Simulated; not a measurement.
# Simulated STM of Au(110)-(3x1)-S, longbridge site, part 3 of 3

Wanted: filled- and empty-state images of Au(110)-(3x1)-S, longbridge site.

Plane-wave DFT, PBEsol, built-in PAW (the session's first sound run).

So far, work function, upper face (eV): step 2 (relaxing the slab) 5.37.

### 3. Band densities for the images (continued)

Level of this step: plane-wave DFT, PBEsol, built-in PAW; Tersoff-Hamann images.

Band density in the cb plane at fractional x = 0.500, with atoms of Au and S within 0.2 Å of it.

Ten even steps from '0' (0.00 Å⁻³) to '9' (0.43 Å⁻³), each cell a mean:
```
00000000000000000000025666200000000000000000
00000000110000011100025996200000000000000000
00000001221000023320012443100000000000000000
00000001331000124420000111000000000000000000
00000001321000134310000000000000000000000000
00000000110000012200000000000000000000000000
00000000000000000000000000000000000000000000
00000000000000000000000000000000000000000000
00000000000000000000000000000000000000000000
00000001110000012100000000000000000000000000
00000001320000013200000000000000000000000000
00000001320000013300000000000000000000000000
00000001221000012210000000000000000000000000
00000000110000001100000000000000000000000000
00000000000000000000000000000000000000000000
00000000000000000000000000000000000000000000
00000000000000001100000000000000000000000000
00000001221000123310000000000000000000000000
00000001331000134410000000000000000000000000
00000001331000024420001221000000000000000000
00000001210000013210014774100000000000000000
00000000000000000000026996200000000000000000
00000000000000000000024215210000000000000000
```
Columns run along c (16.0 Å, from fractional 0.29 to 0.95 of the cell), rows up along b (8.7 Å). Atoms in or near the plane, at fractional coordinates: Au at (0.41, 0.17), Au at (0.41, 0.50), Au at (0.41, 0.83), Au at (0.53, 0.17), Au at (0.53, 0.50), Au at (0.53, 0.83), S at (0.64, 0.00).

By hand: a state at energy E under a flat barrier decays with κ = 0.512 √(barrier in eV) Å⁻¹. For the window at +0.2 V the mean barrier is 5.38 − (+0.10) = 5.28 eV, so κ = 1.18 Å⁻¹ for states at the zone centre; the fit gives 1.28 Å⁻¹. It is larger, as for states with momentum along the surface, which decay faster.

Over the biases and setpoints the corrugation runs from 0.97 to 1.7 Å.

### 4. The same run with other settings

A run with a changed input: it repeats the earlier run that gave the images with kpoints.mp_grid.grid from [14, 8, 1] to [4, 2, 1]; its output block differs too.

Contents of input.yaml:

```yaml
crystal:
  lattice:
    - [4.08, 0.0, 0.0]
    - [0.0, 8.6549870017, 0.0]
    - [0.0, 0.0, 24.1406933444]
  atoms:
    - { symbol: Au, position: [0.0, 0.0, 0.352102563] }
    - { symbol: Au, position: [0.0, 0.33333333, 0.352102563] }
    - { symbol: Au, position: [0.0, 0.66666667, 0.352102563] }
    - { symbol: Au, position: [0.5, 0.16666667, 0.4118563494] }
    - { symbol: Au, position: [0.5, 0.5, 0.4118563494] }
    - { symbol: Au, position: [0.5, 0.83333333, 0.4118563494] }
    - { symbol: Au, position: [0.0, 0.0, 0.473225008] }
    - { symbol: Au, position: [0.0, 0.3314328549, 0.4707170633] }
    - { symbol: Au, position: [0.0, 0.6685671451, 0.4707170633] }
    - { symbol: Au, position: [0.5, 0.1674070903, 0.5334169539] }
    - { symbol: Au, position: [0.5, 0.5, 0.5328402739] }
    - { symbol: Au, position: [0.5, 0.8325929097, 0.5334169539] }
    - { symbol: Au, position: [0.0, 0.0, 0.5961038045] }
    - { symbol: Au, position: [0.0, 0.3387888483, 0.5872232165] }
    - { symbol: Au, position: [0.0, 0.6612111517, 0.5872232165] }
    - { symbol: S, position: [0.5, 0.0, 0.642214565] }
kpoints:
  mp_grid: { grid: [4, 2, 1] }
hamiltonian:
  xc: pbesol
scf:
  occupations: { method: fermi_dirac, width: 0.05 }
  convergence: { dr2_threshold: 1.0e-09 }
  n_extra_bands: 31
efield:
  axis: 3
  dipole_correction: true
  ramp_position: 0.97
  ramp_width: 0.06
output:
  band_densities: [{ e_range: [-0.7, 0] }, { e_range: [0, 0.7] }]
  write_potential: true
  write_density: true
  volumetric_format: npy
```

Run with:

```
$ dft run input.yaml --threads 4 --pin off --max-ram 12288MiB --backend cpu --events-out ev --progress --plain --runs-dir out
```

Numbers of over 12 decimals in the logs are rounded to 6 here.

Output:

```text
[...]
Crystal: 16 atoms, lattice volume = 852.465 Å³
Basis set: ecut = 420 eV, 16649 PW (Γ)
Bands: 177, of which v1, the nominal top of the filled ones, is band 146 counted from 1 (145 counted from 0)
Symmetry: 4 space group operations
[...]
k-points: 6 of 8
[...]
SCF iter   1: F=—  HF=-195985.832164 eV  |F-HF|=—  |Δ(HF+E_count)|=         —  Δρ=4.33e-3  dr2=5.04e-1  ethr=1.77e-3  p=-0.111 e·Å  D=-2.35e-2 V/Å  ΔV_dip=0.57 eV  dr2_dipole=1.40e-1  V_vac-E_F(+/−)=5.12/4.56 eV  ⟨swp⟩=7.7  Hψ=4615  notcnv=0  defer=69
[...]
SCF iter  12: F=-195985.795681 eV  HF=-195985.795681 eV  |F-HF|=2.91e-9  |Δ(HF+E_count)|=   2.14e-8  Δρ=1.88e-7  dr2=5.46e-10  ethr=1.00e-12  p=-0.066 e·Å  D=-1.39e-2 V/Å  ΔV_dip=0.34 eV  dr2_dipole=5.99e-11  V_vac-E_F(+/−)=5.27/4.93 eV  ⟨swp⟩=37.0  Hψ=5120  notcnv=0
SCF 1 converged in 12 iterations: F = -195985.795681 eV  dr2 = 5.46e-10
[...]
SCF converged after 12 iterations
Free energy (F): -195985.795681 eV
[...]
Internal energy: -195985.753985 eV  (E = F + TS)
E sigma→0 (E₀):  -195985.774833 eV
Entropy (-TS):   -0.041696 eV (-2.606 meV/atom)
Fermi energy:    2.802811 eV
Dipole field:    D = -0.013925 V/Å  (p = -0.065603 e·Å, saw-weighted, corrected)
Work function:   Φ+ = 5.2695 eV   Φ− = 4.9333 eV
[...]
--- Band table (eV; the first three rows and the last of 6) ---
  k-point 0: bands = [... 142 lower, 1.4159, 1.5883, 2.2944, 2.7011, 3.2451, 3.3015, 4.1763, 5.4985, ... 27 higher]
  k-point 1: bands = [... 142 lower, 1.9154, 2.6975, 2.7716, 2.8475, 3.1057, 3.6255, 3.7920, 4.0382, ... 27 higher]
  k-point 2: bands = [... 142 lower, 1.3885, 1.5850, 2.2855, 2.5038, 2.9826, 3.7758, 3.8632, 4.6361, ... 27 higher]
  k-point 5: bands = [... 142 lower, 1.8775, 2.0630, 2.3436, 2.5933, 2.9247, 3.0030, 3.5964, 3.7370, ... 27 higher]
--- Band densities, each state counted as filled ---
  window                                       electrons  max residual (eV)  cut levels
  e_range: [-0.7, 0]                            3.500000             2.2e-6           0
  e_range: [0, 0.7]                             4.750000             1.2e-4           0
```

Run time: 47 s. Hardware: 4 threads of Arm Neoverse V1, shared host; peak memory 2.6 GiB.

| quantity | this run | earlier run | difference |
| --- | --- | --- | --- |
| work function, upper face (eV) | 5.270 | 5.381 | -0.11 |
| work function, lower face (eV) | 4.933 | 5.065 | -0.13 |
| dipole along the normal (e·Å) | -0.06560 | -0.06170 | -0.0039 |
| decay constant at -0.7 V (Å⁻¹) | 1.314 | 1.316 | -0.0022 |
| corrugation at -0.7 V, setpoint from 3.5 Å (Å) | 0.9850 | 1.032 | -0.047 |
| decay constant at +0.7 V (Å⁻¹) | 1.249 | 1.215 | 0.034 |
| corrugation at +0.7 V, setpoint from 3.5 Å (Å) | 1.360 | 1.591 | -0.23 |

What moves beyond 0.01 in its unit (for the dipole 0.5 % and 5e-5 e·Å, for corrugations under 0.1 Å a tenth of their size): corrugation at +0.7 V, setpoint from 3.5 Å (-0.231 Å), work function, lower face (-0.132 eV), dipole along the normal (-0.0039 e·Å), work function, upper face (-0.112 eV) and corrugation at -0.7 V, setpoint from 3.5 Å (-0.0475 Å), among others.

The change shows in the results, which are not taken further.

### 5. A changed input: scf.n_extra_bands = 32

Another changed input: it repeats the earlier run that gave the images with scf.n_extra_bands from 31 to 32; its output block differs too.

Changes to input.yaml since step 4:

```diff
@@ -23,3 +23,3 @@
 kpoints:
-  mp_grid: { grid: [4, 2, 1] }
+  mp_grid: { grid: [14, 8, 1] }
 hamiltonian:
@@ -29,3 +29,3 @@
   convergence: { dr2_threshold: 1.0e-09 }
-  n_extra_bands: 31
+  n_extra_bands: 32
 efield:
```

Output:

```text
[...]
Crystal: 16 atoms, lattice volume = 852.465 Å³
Basis set: ecut = 420 eV, 16649 PW (Γ)
Bands: 178, of which v1, the nominal top of the filled ones, is band 146 counted from 1 (145 counted from 0)
Symmetry: 4 space group operations
[...]
k-points: 40 of 112
[...]
SCF iter   1: F=—  HF=-195985.966788 eV  |F-HF|=—  |Δ(HF+E_count)|=         —  Δρ=4.24e-3  dr2=6.43e-1  ethr=1.77e-3  p=-0.111 e·Å  D=-2.35e-2 V/Å  ΔV_dip=0.57 eV  dr2_dipole=2.12e-1  V_vac-E_F(+/−)=5.27/4.71 eV  ⟨swp⟩=8.0  Hψ=31585  notcnv=0  defer=552
[...]
SCF iter  10: F=-195985.920818 eV  HF=-195985.920818 eV  |F-HF|=6.52e-9  |Δ(HF+E_count)|=   8.64e-8  Δρ=2.24e-7  dr2=5.78e-10  ethr=1.00e-12  p=-0.062 e·Å  D=-1.31e-2 V/Å  ΔV_dip=0.32 eV  dr2_dipole=2.71e-12  V_vac-E_F(+/−)=5.38/5.07 eV  ⟨swp⟩=19.4  Hψ=33181  notcnv=0
SCF 1 converged in 10 iterations: F = -195985.920818 eV  dr2 = 5.78e-10
[...]
SCF converged after 10 iterations
Free energy (F): -195985.920818 eV
[...]
Internal energy: -195985.881371 eV  (E = F + TS)
E sigma→0 (E₀):  -195985.901095 eV
Entropy (-TS):   -0.039446 eV (-2.465 meV/atom)
Fermi energy:    2.678307 eV
Dipole field:    D = -0.013097 V/Å  (p = -0.061699 e·Å, saw-weighted, corrected)
Work function:   Φ+ = 5.3814 eV   Φ− = 5.0653 eV
[...]
--- Band table (eV; the first three rows and the last of 40) ---
  k-point 0: bands = [... 142 lower, 1.4213, 1.5793, 2.3001, 2.7021, 3.2394, 3.3097, 4.1771, 5.5050, ... 28 higher]
  k-point 1: bands = [... 142 lower, 1.4312, 1.6254, 2.2870, 2.7286, 3.2259, 3.4150, 4.2299, 5.0740, ... 28 higher]
  k-point 2: bands = [... 142 lower, 1.5772, 1.8063, 2.3211, 2.7842, 3.2457, 3.6207, 4.2856, 4.4847, ... 28 higher]
  k-point 39: bands = [... 142 lower, 1.8788, 2.0457, 2.3520, 2.5833, 2.9392, 3.0193, 3.6009, 3.7358, ... 28 higher]
--- Band densities, each state counted as filled ---
  window                                       electrons  max residual (eV)  cut levels
  e_range: [-0.7, 0]                            4.160714             4.0e-6           0
  e_range: [0, 0.7]                             3.571429             2.1e-4           0
```

It took 6.1 min on 4 threads; peak memory 7.1 GiB.

Tip height over the top atom over a1 and a2. Constant current at the density 4.060e-06 e/Å^3, sample bias -0.7 V.

Ten even steps from '0' (2.86 Å) to '9' (3.89 Å), each cell a mean:
```
777778888999999999999988887777
666777888899999999999888877766
666667778888899999888887776666
455556667777888888877776665555
334445556666677777666665554443
222333344455555555555444333322
111222223333333333333332222211
111111111112222222221111111111
111111111100000000000111111111
111111100000000000000000111111
111111100000000000000000111111
111111100000000000000000111111
111111110000000000000001111111
111111111111111111111111111111
111122222233333333333222222111
222223334444455555444443332222
333344555566666666666555544333
444555666777778887777766655544
555666777888888888888877766655
666777888899999999999888877766
777778888999999999999988887777
777778889999999999999998887777
```
Columns: a1 from 0 to 0.967; rows upwards: a2 from 0 to 0.967.

Tip height over the top atom over a1 and a2. Constant current at the density 7.962e-06 e/Å^3, sample bias +0.7 V.

Ten even steps from '_' (2.45 Å) to '@' (4.03 Å), each cell a mean:
```
##%%%%%%%%%%%%@@@@@@@@@@@@@@@@@@@@@@@@@@@@@@@@@@%%%%%%%%%%%%
########%%%%%%%%%%@@@@@@@@@@@@@@@@@@@@@@@@@@%%%%%%%%%%######
******##########%%%%%%%%%%%%%%%%%%%%%%%%%%%%%%##########****
++++++++********##############################********++++++
==========++++++++++**********************++++++++++========
::::::::----------==========================----------::::::
............::::::::::::::::::::::::::::::::::::::..........
............................................................
..............__________________________________............
..............__________________________________............
..............__________________________________............
..............__________________________________............
..............__________________________________............
..................__________________________................
....................::::::::::::::::::::::..................
::::::::::::------------==============------------::::::::::
------========++++++++++++**********++++++++++++========----
++++++++++********##########################********++++++++
********##########%%%%%%%%%%%%%%%%%%%%%%%%%%##########******
##########%%%%%%%%%%@@@@@@@@@@@@@@@@@@@@@@%%%%%%%%%%########
####%%%%%%%%%%%%@@@@@@@@@@@@@@@@@@@@@@@@@@@@@@%%%%%%%%%%%%##
%%%%%%%%%%%%%%@@@@@@@@@@@@@@@@@@@@@@@@@@@@@@@@@@%%%%%%%%%%%%
```
Columns: a1 from 0 to 0.967; rows upwards: a2 from 0 to 0.967.

| quantity | this run | earlier run | difference |
| --- | --- | --- | --- |
| work function, upper face (eV) | 5.381 | 5.381 | -1.3e-7 |
| work function, lower face (eV) | 5.065 | 5.065 | -3.9e-8 |
| dipole along the normal (e·Å) | -0.06170 | -0.06170 | 1.8e-8 |
| decay constant at -0.7 V (Å⁻¹) | 1.316 | 1.316 | -9.7e-8 |
| corrugation at -0.7 V, setpoint from 3.5 Å (Å) | 1.032 | 1.032 | 2.1e-7 |
| decay constant at +0.7 V (Å⁻¹) | 1.215 | 1.215 | -2.2e-4 |
| corrugation at +0.7 V, setpoint from 3.5 Å (Å) | 1.591 | 1.591 | 2.9e-5 |

Nothing in the table moves by 0.01 in its unit (for the dipole 0.5 % and 5e-5 e·Å).

### 6. Results

- work function: 5.38 eV
- filled states, sample bias -0.2 V, setpoint the mean density at 3.5 Å: corrugation 1.2 Å, highest over S
- filled states, sample bias -0.7 V, setpoint the mean density at 3.5 Å: corrugation 1.0 Å, highest over S
- filled states, sample bias -1.5 V, setpoint the mean density at 3.5 Å: corrugation 1.1 Å, highest over S
- empty states, sample bias +0.2 V, setpoint the mean density at 3.5 Å: corrugation 1.7 Å, highest over S
- empty states, sample bias +0.7 V, setpoint the mean density at 3.5 Å: corrugation 1.6 Å, highest over S
- empty states, sample bias +1.5 V, setpoint the mean density at 3.5 Å: corrugation 0.97 Å, highest over S

The bright spots lie over S in the filled states and over S in the empty states, with corrugations from 0.97 to 1.7 Å. Between 3 and 5 Å the density falls as exp(−2κz) with κ from 1.16 to 1.38 Å⁻¹, so the current drops by a factor of 10 to 16 per ångström. The Tersoff-Hamann model takes an s-wave tip and leaves out forces between tip and sample. The in-plane cell was held at the value typed in, not relaxed. Spin-orbit coupling is left out, which matters for the bands of elements this heavy.

[Logs are printed without paths, hosts, clocks, repeated set-up lines and the standing remarks that a program may print on its own settings, such as how far it seeks lower states.]

[Hosts, paths, dates, database ids (printed as entryN), source tags and the programs' standing remarks are cut or masked in the printed files.]
